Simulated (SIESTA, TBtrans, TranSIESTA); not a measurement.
# 4 layers of Au in Nb(100), on the host's in-plane sites: electron transport, part 3 of 3

A study of how the conductance of 4 layers of Au in Nb(100), on the host's in-plane sites changes with the level of theory. The current runs along the third cell vector; the first and last atoms are layers of the leads.

SIESTA 5.4.2, TranSIESTA 5.4.2 and TBtrans 5.4.2; PBE, numerical atomic orbitals (DZP), PseudoDojo norm-conserving files converted to PSML; other levels are named step by step (the session's first sound run).

So far, conductance (G₀): step 4 (transmission at zero bias, case PBE, DZP) 0.735; step 6 (case energy shift 0.02 Ry) 0.716; step 8 (case basis SZ) 0.735.

## 10. Transmission at zero bias, case basis DZ

This step: PBE, numerical atomic orbitals (DZ), PseudoDojo norm-conserving files converted to PSML; open system by non-equilibrium Green functions (TBtrans 5.4.2).

Contents of TBT.fdf:

```
TS.Voltage 0 eV
%block TBT.k
  16 0 0 0.0
  0 16 0 0.0
  0 0 1 0.0
%endblock TBT.k
%block TBT.Contour.line
  from -1.02 eV to 1.02 eV
  delta 0.04 eV
  method mid-rule
%endblock TBT.Contour.line
TBT.T.Bulk true
TBT.DOS.Gf true
TBT.T.Eig 0
TBT.Elecs.Eta 0.0001 eV
%include DEV.fdf
```

On the command line:

```sh
> OMP_NUM_THREADS=1 mpirun -n 4 tbtrans TBT.fdf > dz.tbt0.out
```

The log of the run:

```text
[set-up: chosen lines alone; mixer, timer, moment and ruler lines and repeats of a warning are left out throughout]
                           *  WELCOME TO TBtrans  *
reinit: Reading from file TBT.fdf
reinit: System Label: DEV
tbt: Number of transport k-points = 130
tbt: Electronic temperature (reference)             =  300.0000 K
tbt: No applied bias
tbt:           >> Electrodes <<
tbt: >> Left
tbt:   Chemical shift                               =    0.000000 eV
tbt:   Electronic temperature                       =  300.000000 K
[...]
tbt:   Chemical shift                               =    0.000000 eV
tbt:   Electronic temperature                       =  300.000000 K
tbt:   Electrode self-energy imaginary Eta          =  0.1000E-03 eV
ts:              >> TBtrans contour <<
 Left principal cell is perfect!
 Right principal cell is perfect!
Region (8): [A]-device
  [ 5 -- 12 ]
  [ 1 -- 4 ]
  [ 5 -- 8 ]
  [ 13 -- 16 ]
  [ 9 -- 12 ]
Region (3): [TRI] device region
tbt: [memory] sum of electrode and sparse: 4.658 MB
tbt: Estimated file size of DEV.TBT.nc: 6.559 MB
[...]
Currents (ensure entire Fermi function window):
Left -> Right, V [V] / I [A]:  0.00000     V /  0.00000     A
Left -> Right, V [V] / P [W]:  0.00000     V /  0.00000     W
```

Wall time 51 s (4 MPI ranks of Arm Neoverse V2, shared host); peak memory 0.2 GiB.

One spin. The transmission by energy, zero at the Fermi level:

```csv
energy (eV),transmission
-1.000,0.486
-0.920,0.421
-0.800,0.392
-0.720,0.379
-0.600,0.446
-0.520,0.464
-0.440,0.553
-0.320,0.568
-0.240,0.687
-0.160,0.753
-0.080,0.756
-0.040,0.751
0.000,0.749
0.040,0.744
0.160,0.722
0.240,0.701
0.320,0.686
0.440,0.495
0.520,0.432
0.600,0.425
0.720,0.394
0.800,0.407
0.920,0.354
1.000,0.366
```

The conductance is 0.748 G0, 1.8 % over that of the case PBE, DZP. Per area that is a resistance of 0.00190 Ω µm², or 1.39 fΩ m² once the contact resistance of the lead's 2.786 channels (thermal mean) is taken off.

## 11. Self-consistent junction, 0 V, case periodic cell

This step: PBE, numerical atomic orbitals (DZP), PseudoDojo norm-conserving files converted to PSML; periodic run of the junction (SIESTA 5.4.2).

Changed here: periodic cell. A periodic run needs no contour and no self-energies in its cycle; at zero bias it agrees with the open one where the leads screen well.

Contents of DEV.fdf:

```
SystemLabel DEV
NumberOfAtoms 16
NumberOfSpecies 2
%block ChemicalSpeciesLabel
  1 41 Nb
  2 79 Au
%endblock ChemicalSpeciesLabel
LatticeConstant 1.0 Ang
%block LatticeVectors
  3.320000 0.000000 0.000000
  0.000000 3.320000 0.000000
  0.000000 0.000000 26.498578
%endblock LatticeVectors
AtomicCoordinatesFormat Ang
%block AtomicCoordinatesAndAtomicSpecies
  0.000000 0.000000 0.830000 1
  1.660000 1.660000 2.490000 1
  0.000000 0.000000 4.150000 1
  1.660000 1.660000 5.810000 1
  0.000000 0.000000 7.470000 1
  1.660000 1.660000 9.130000 1
  0.000000 0.000000 10.782322 2
  1.660000 1.660000 12.426967 2
  0.000000 0.000000 14.071611 2
  1.660000 1.660000 15.716255 2
  0.000000 0.000000 17.368578 1
  1.660000 1.660000 19.028578 1
  0.000000 0.000000 20.688578 1
  1.660000 1.660000 22.348578 1
  0.000000 0.000000 24.008578 1
  1.660000 1.660000 25.668578 1
%endblock AtomicCoordinatesAndAtomicSpecies
XC.Functional GGA
XC.Authors PBE
PAO.BasisSize DZP
PAO.EnergyShift 0.01 Ry
PAO.SplitNorm 0.15
Mesh.Cutoff 300 Ry
ElectronicTemperature 300 K
Spin non-polarized
MaxSCFIterations 200
SCF.MustConverge true
SCF.DM.Tolerance 0.0001
SCF.H.Tolerance 0.001 eV
SCF.Mixer.Method Pulay
SCF.Mixer.Weight 0.05
SCF.Mixer.History 10
WriteMullikenPop 1
%block kgrid.MonkhorstPack
  8 0 0 0.0
  0 8 0 0.0
  0 0 2 0.0
%endblock kgrid.MonkhorstPack
%block TS.Elecs
  Left
  Right
%endblock TS.Elecs
%block TS.Elec.Left
  HS ELEC.TSHS
  DM-init bulk
  chemical-potential Left
  semi-inf-direction -A3
  electrode-position 1
  bulk true
  Eta 0.0001 eV
  Out-of-core true
  tbt.Out-of-core false
%endblock TS.Elec.Left
%block TS.Elec.Right
  HS ELEC.TSHS
  DM-init bulk
  chemical-potential Right
  semi-inf-direction +A3
  electrode-position end -1
  bulk true
  Eta 0.0001 eV
  Out-of-core true
  tbt.Out-of-core false
%endblock TS.Elec.Right
%block TS.ChemPots
  Left
  Right
%endblock TS.ChemPots
%block TS.ChemPot.Left
  mu V/2
  contour.eq
    begin
      C-Left
      T-Left
    end
%endblock TS.ChemPot.Left
%block TS.Contour.C-Left
  part circle
  from -130.0 eV + V/2 to -10 kT + V/2
  points 40
  method g-legendre
%endblock TS.Contour.C-Left
%block TS.Contour.T-Left
  part tail
  from prev to inf
  points 10
  method g-fermi
%endblock TS.Contour.T-Left
%block TS.ChemPot.Right
  mu -V/2
  contour.eq
    begin
      C-Right
      T-Right
    end
%endblock TS.ChemPot.Right
%block TS.Contour.C-Right
  part circle
  from -130.0 eV - V/2 to -10 kT - V/2
  points 40
  method g-legendre
%endblock TS.Contour.C-Right
%block TS.Contour.T-Right
  part tail
  from prev to inf
  points 10
  method g-fermi
%endblock TS.Contour.T-Right
TS.Elecs.Neglect.Principal true
TS.Contours.Eq.Pole 2.5 eV
%block TS.Contours.nEq
  neq
%endblock TS.Contours.nEq
%block TS.Contour.nEq.neq
  part line
  from -|V|/2 - 5 kT to |V|/2 + 5 kT
  delta 0.02 eV
  method mid-rule
%endblock TS.Contour.nEq.neq
Diag.ParallelOverK true
SaveElectrostaticPotential true
DM.UseSaveDM true
SolutionMethod diagon
TS.HS.Save true
```

On the command line:

```sh
> OMP_NUM_THREADS=1 mpirun -n 4 siesta DEV.fdf > periodic.scf0.out
```

The log of the run:

```text
[...]
initatomlists: Number of atoms, orbitals, and projectors:     16   304   316
siesta: k-grid: Number of k-points = 77
Attempting to read DM from file... Failed...
InitMesh: MESH = 36 x 36 x 288 = 373248
[...]
iscf     Eharris(eV)        E_KS(eV)     FreeEng(eV)     dDmax    Ef(eV) dHmax(eV)
[...]
scf:   25   -36456.308077   -36456.308073   -36456.346741  0.000047 -3.359970  0.003853
   scf:   26   -36456.308088   -36456.308081   -36456.346744  0.000130 -3.360408  0.002338
   scf:   27   -36456.308079   -36456.308080   -36456.346744  0.000070 -3.360504  0.003546
   scf:   28   -36456.308084   -36456.308082   -36456.346744  0.000033 -3.360592  0.000961
[...]
SCF Convergence by DM+H criterion
max |DM_out - DM_in|         :     0.0000325788
max |H_out - H_in|      (eV) :     0.0009609725
SCF cycle converged after 28 iterations
siesta:         Total =  -36456.308082
siesta:         Fermi =      -3.360592
Job completed
```

It took 87 s on 4 MPI ranks; peak memory 1.1 GiB.

Counted from each run's Fermi level, the end layer's on-site energies lie 0.011 eV from those of the bulk electrode, a small step on average.

## 12. Transmission at zero bias, case periodic cell

This step: PBE, numerical atomic orbitals (DZP), PseudoDojo norm-conserving files converted to PSML; Hamiltonian of the periodic cell between leads' self-energies (TBtrans 5.4.2).

Edit TBT.fdf of step 10 so:

```diff
@@ -1,2 +1,3 @@
 TS.Voltage 0 eV
+TBT.HS DEV.TSHS
 %block TBT.k
```

On the command line:

```sh
> OMP_NUM_THREADS=1 mpirun -n 4 tbtrans TBT.fdf > periodic.tbt0.out
```

The log of the run:

```text
[set-up: chosen lines alone; mixer, timer, moment and ruler lines and repeats of a warning are left out throughout]
                           *  WELCOME TO TBtrans  *
reinit: Reading from file TBT.fdf
reinit: System Label: DEV
tbt: Number of transport k-points = 130
tbt: Electronic temperature (reference)             =  300.0000 K
tbt: No applied bias
tbt:           >> Electrodes <<
tbt: >> Left
tbt:   Chemical shift                               =    0.000000 eV
tbt:   Electronic temperature                       =  300.000000 K
[...]
tbt:   Chemical shift                               =    0.000000 eV
tbt:   Electronic temperature                       =  300.000000 K
tbt:   Electrode self-energy imaginary Eta          =  0.1000E-03 eV
ts:              >> TBtrans contour <<
 Left principal cell is perfect!
 Right principal cell is perfect!
Region (8): [A]-device
  [ 5 -- 12 ]
  [ 1 -- 4 ]
  [ 5 -- 8 ]
  [ 13 -- 16 ]
  [ 9 -- 12 ]
Region (3): [TRI] device region
tbt: [memory] sum of electrode and sparse: 8.422 MB
tbt: Estimated file size of DEV.TBT.nc: 7.773 MB
[...]
Currents (ensure entire Fermi function window):
Left -> Right, V [V] / I [A]:  0.00000     V /  0.00000     A
Left -> Right, V [V] / P [W]:  0.00000     V /  0.00000     W
```

Elapsed: 76 s, on 4 MPI ranks; peak memory 0.22 GiB.

One spin. The transmission by energy, zero at the Fermi level:

energy (eV), transmission and a bar from the least value:
```
   -1.000      0.450 #####
   -0.920      0.393 #
   -0.800      0.397 #
   -0.720      0.410 ##
   -0.600      0.543 ############
   -0.520      0.505 #########
   -0.440      0.567 ##############
   -0.400      0.641 ###################
   -0.320      0.603 ################
   -0.240      0.747 ###########################
   -0.160      0.787 ##############################
   -0.040      0.736 ##########################
    0.000      0.712 ########################
    0.040      0.737 ##########################
    0.080      0.771 #############################
    0.160      0.725 #########################
    0.240      0.660 ####################
    0.320      0.639 ###################
    0.360      0.680 ######################
    0.440      0.521 ##########
    0.520      0.412 ##
    0.600      0.405 #
    0.720      0.437 ####
    0.800      0.468 ######
    0.920      0.448 #####
    1.000      0.386
```

The conductance is 0.732 G0, within 0.5 % of that of the case PBE, DZP. Per area that is a resistance of 0.00194 Ω µm², or 1.43 fΩ m² once the contact resistance of the lead's 2.759 channels (thermal mean) is taken off.

## 13. Levels compared

This step: transmission of one junction over levels of basis, functional and code, with cost (SIESTA post-processed).

The levels are set side by side. They share one geometry, unless a row names other leads, so they differ by the settings that each row names.

Times from shared hosts. Ladder, by row:

```csv
level,program,"T at E_F, sum over listed spins",conductance (G0),r.m.s. of T(E) from the first row,"core-minutes, all zero-bias steps"
"PBE, DZP",TBtrans,0.7146,0.7346,0,25.16
energy shift 0.02 Ry,TBtrans,0.6999,0.7159,0.01388,21.74
basis SZ,TBtrans,0.7388,0.7347,0.07676,3.65
basis DZ,TBtrans,0.7491,0.7479,0.04921,11.61
periodic cell,TBtrans,0.712,0.7323,0.01233,11.66
```

1e-10 stands for smaller values and for energies where a level's lead has no channel. Transmission against energy, zero at the Fermi level:

```csv
energy (eV),"PBE, DZP",energy shift 0.02 Ry,basis SZ,basis DZ,periodic cell
-1.000,0.461,0.463,0.488,0.486,0.450
-0.920,0.400,0.390,0.448,0.421,0.393
-0.840,0.374,0.365,0.397,0.381,0.368
-0.760,0.429,0.411,0.384,0.365,0.385
-0.680,0.442,0.450,0.422,0.429,0.447
-0.600,0.552,0.543,0.503,0.446,0.543
-0.520,0.503,0.494,0.548,0.464,0.505
-0.440,0.566,0.565,0.684,0.553,0.567
-0.400,0.648,0.639,0.733,0.558,0.641
-0.360,0.627,0.624,0.762,0.580,0.619
-0.280,0.692,0.700,0.786,0.635,0.683
-0.200,0.788,0.773,0.844,0.715,0.775
-0.160,0.794,0.778,0.874,0.753,0.787
-0.120,0.775,0.756,0.876,0.754,0.769
-0.040,0.740,0.716,0.782,0.751,0.736
0.000,0.715,0.700,0.739,0.749,0.712
0.040,0.737,0.718,0.677,0.744,0.737
0.080,0.766,0.745,0.637,0.740,0.771
0.120,0.740,0.728,0.657,0.736,0.736
0.200,0.711,0.700,0.641,0.696,0.701
0.280,0.643,0.624,0.559,0.682,0.636
0.360,0.681,0.664,0.542,0.604,0.680
0.440,0.535,0.521,0.545,0.495,0.521
0.520,0.441,0.423,0.570,0.432,0.412
0.600,0.410,0.411,0.523,0.425,0.405
0.680,0.412,0.411,0.503,0.389,0.411
0.760,0.447,0.438,0.481,0.414,0.446
0.840,0.475,0.462,0.469,0.371,0.475
0.920,0.471,0.454,0.472,0.354,0.448
1.000,0.391,0.385,0.437,0.366,0.386
```

## 14. Self-consistent junction, 0 V: xc = "PBEsol"

This step: PBEsol, numerical atomic orbitals (DZP), PseudoDojo norm-conserving files converted to PSML; open system by non-equilibrium Green functions (TranSIESTA 5.4.2).

Changed here: functional PBEsol. The functional moves the levels of the channel against the Fermi level. The pseudopotentials stay those of the first functional, a mismatch that the program tolerates. The electrode was run again at this level first.

Edit DEV.fdf of step 11 so:

```diff
@@ -33,3 +33,3 @@
 XC.Functional GGA
-XC.Authors PBE
+XC.Authors PBEsol
 PAO.BasisSize DZP
@@ -42,4 +42,6 @@
 SCF.MustConverge true
-SCF.DM.Tolerance 0.0001
-SCF.H.Tolerance 0.001 eV
+SCF.DM.Tolerance 0.002
+SCF.H.Tolerance 0.03 eV
+TS.SCF.DM.Tolerance 0.0001
+TS.SCF.H.Tolerance 2.205e-04 Ry
 SCF.Mixer.Method Pulay
@@ -137,3 +139,5 @@
 DM.UseSaveDM true
-SolutionMethod diagon
-TS.HS.Save true
+SolutionMethod transiesta
+TS.Voltage 0 eV
+TS.SCF.dQ.Converge false
+TS.Contours.nEq.Eta 0.005 eV
```

On the command line:

```sh
> OMP_NUM_THREADS=1 mpirun -n 4 siesta DEV.fdf > dzp.v0.scf0.out
```

The log of the run:

```text
[...]
initatomlists: Number of atoms, orbitals, and projectors:     16   304   316
siesta: k-grid: Number of k-points = 77
ts: Voltage                                         =    0.0000 Volts
Attempting to read DM, EDM from TSDE file... Failed...
Attempting to read DM from file... Failed...
InitMesh: MESH = 36 x 36 x 288 = 373248
[...]
iscf     Eharris(eV)        E_KS(eV)     FreeEng(eV)     dDmax    Ef(eV) dHmax(eV)
[...]
ts-scf:   31   -41967.403704   -41967.398548   -41967.398548  0.000444 -4.534476  0.007412
[...]
ts-scf:   33   -41967.363992   -41967.378094   -41967.378094  0.000550 -4.534476  0.006935
ts-q:   126.238    50.218     1.769    50.218     1.769 -0.668E-02
ts-scf:   34   -41967.386315   -41967.382100   -41967.382100  0.000080 -4.534476  0.002640
[...]
SCF Convergence by DM+H criterion
max |DM_out - DM_in|         :     0.0000804287
max |H_out - H_in|      (eV) :     0.0026403150
     Q(TS) - Q(dev)          :    -0.0066795665
SCF cycle converged after 34 iterations
Total charge                  [Q]  :    231.99332
Excess charge                [dQ]  : -6.67957E-03
siesta:         Total =  -36401.766295
siesta:         Fermi =      -4.534476
Job completed
```

It took 4.6 min on 4 MPI ranks; peak memory 1.1 GiB.

The open region is not held to a fixed charge; it ends 0.0067 electron under neutrality, which is small.

## 15. T(E) at 0 V: xc = "PBEsol"

This step: PBEsol, numerical atomic orbitals (DZP), PseudoDojo norm-conserving files converted to PSML; open system by non-equilibrium Green functions (TBtrans 5.4.2).

Edit TBT.fdf of step 12 so:

```diff
@@ -1,3 +1,2 @@
 TS.Voltage 0 eV
-TBT.HS DEV.TSHS
 %block TBT.k
```

On the command line:

```sh
> OMP_NUM_THREADS=1 mpirun -n 4 tbtrans TBT.fdf > dzp.v0.tbt0.out
```

The log of the run:

```text
[set-up: chosen lines alone; mixer, timer, moment and ruler lines and repeats of a warning are left out throughout]
                           *  WELCOME TO TBtrans  *
reinit: Reading from file TBT.fdf
reinit: System Label: DEV
tbt: Number of transport k-points = 130
tbt: Electronic temperature (reference)             =  300.0000 K
tbt: No applied bias
tbt:           >> Electrodes <<
tbt: >> Left
tbt:   Chemical shift                               =    0.000000 eV
tbt:   Electronic temperature                       =  300.000000 K
[...]
tbt:   Chemical shift                               =    0.000000 eV
tbt:   Electronic temperature                       =  300.000000 K
tbt:   Electrode self-energy imaginary Eta          =  0.1000E-03 eV
ts:              >> TBtrans contour <<
 Left principal cell is perfect!
 Right principal cell is perfect!
Region (8): [A]-device
  [ 5 -- 12 ]
  [ 1 -- 4 ]
  [ 5 -- 8 ]
  [ 13 -- 16 ]
  [ 9 -- 12 ]
Region (3): [TRI] device region
tbt: [memory] sum of electrode and sparse: 8.414 MB
tbt: Estimated file size of DEV.TBT.nc: 7.773 MB
[...]
Currents (ensure entire Fermi function window):
Left -> Right, V [V] / I [A]:  0.00000     V /  0.00000     A
Left -> Right, V [V] / P [W]:  0.00000     V /  0.00000     W
```

Wall time 78 s (4 MPI ranks); peak memory 0.22 GiB.

One spin. Transmission against energy, zero at the Fermi level:

```csv
energy (eV),transmission
-1.000,0.486
-0.920,0.392
-0.800,0.369
-0.720,0.390
-0.600,0.541
-0.520,0.521
-0.440,0.592
-0.320,0.609
-0.240,0.757
-0.160,0.789
-0.040,0.737
0.000,0.717
0.040,0.738
0.080,0.769
0.160,0.728
0.240,0.672
0.320,0.640
0.360,0.679
0.440,0.532
0.520,0.435
0.600,0.417
0.720,0.433
0.800,0.472
0.840,0.476
0.920,0.474
1.000,0.397
```

The conductance is 0.735 G0, within 0.5 % of that of the case PBE, DZP. Per area that is a resistance of 0.00194 Ω µm², or 1.42 fΩ m² once the contact resistance of the lead's 2.782 channels (thermal mean) is taken off.

## 16. Summary of results

```json
{
 "conductance, PBE, DZP": "0.735 G₀",
 "conductance, energy shift 0.02 Ry": "0.716 G₀",
 "conductance, basis SZ": "0.735 G₀",
 "conductance, basis DZ": "0.748 G₀",
 "conductance, periodic cell": "0.732 G₀",
 "conductance, functional PBEsol": "0.735 G₀"
}
```

In words: The conductance is 0.735 G0 by PBE, DZP and spans 0.716 (energy shift 0.02 Ry) to 0.748 G0 (basis DZ) over the 5 levels of the ladder counted here; side tests aren't counted. So the choice hardly matters here. In the case PBE, DZP the junction passes 27 % of what the lead's channels allow. Among rungs that give a conductance the cost spans 3.6 to 25 core-minutes on shared hosts, where costs within about 30 % count as alike and the number of cycles enters too; among the ladder's rungs the cheapest within 10 % of the conductance by PBE, DZP is basis SZ, a match at the Fermi level that need not hold over the whole curve. The geometry stands as built, unrelaxed. The transverse mesh and the energy step were not refined, so the conductance is not shown to be converged. TranSIESTA warns that the electrodes have fewer than the 20 k-points along the current that it recommends. The film keeps the host's in-plane lattice and layer stacking, a strained phase that need not be stable. On a (100) face fcc and bcc stackings are joined by the ratio c/a, 1 for bcc and 1.41 for fcc; the thickest film has 0.99. Spin-orbit coupling is left out. Of the session's 19 records, 5 are not shown: repeated electrode runs and relaxations, cycles of the same form as earlier ones, some side tests of settings, or summaries that rest on unsound runs.

[Logs are printed without paths, hosts, clocks, repeated set-up lines and the standing remarks that a program may print on its own settings, such as how far it seeks lower states.]

[Hosts, paths, dates, database ids (printed as entryN), source tags and the programs' standing remarks are cut or masked in the printed files.]

[The hand estimate by Mott's formula is printed only where it lies within 25 % of the full integral.]
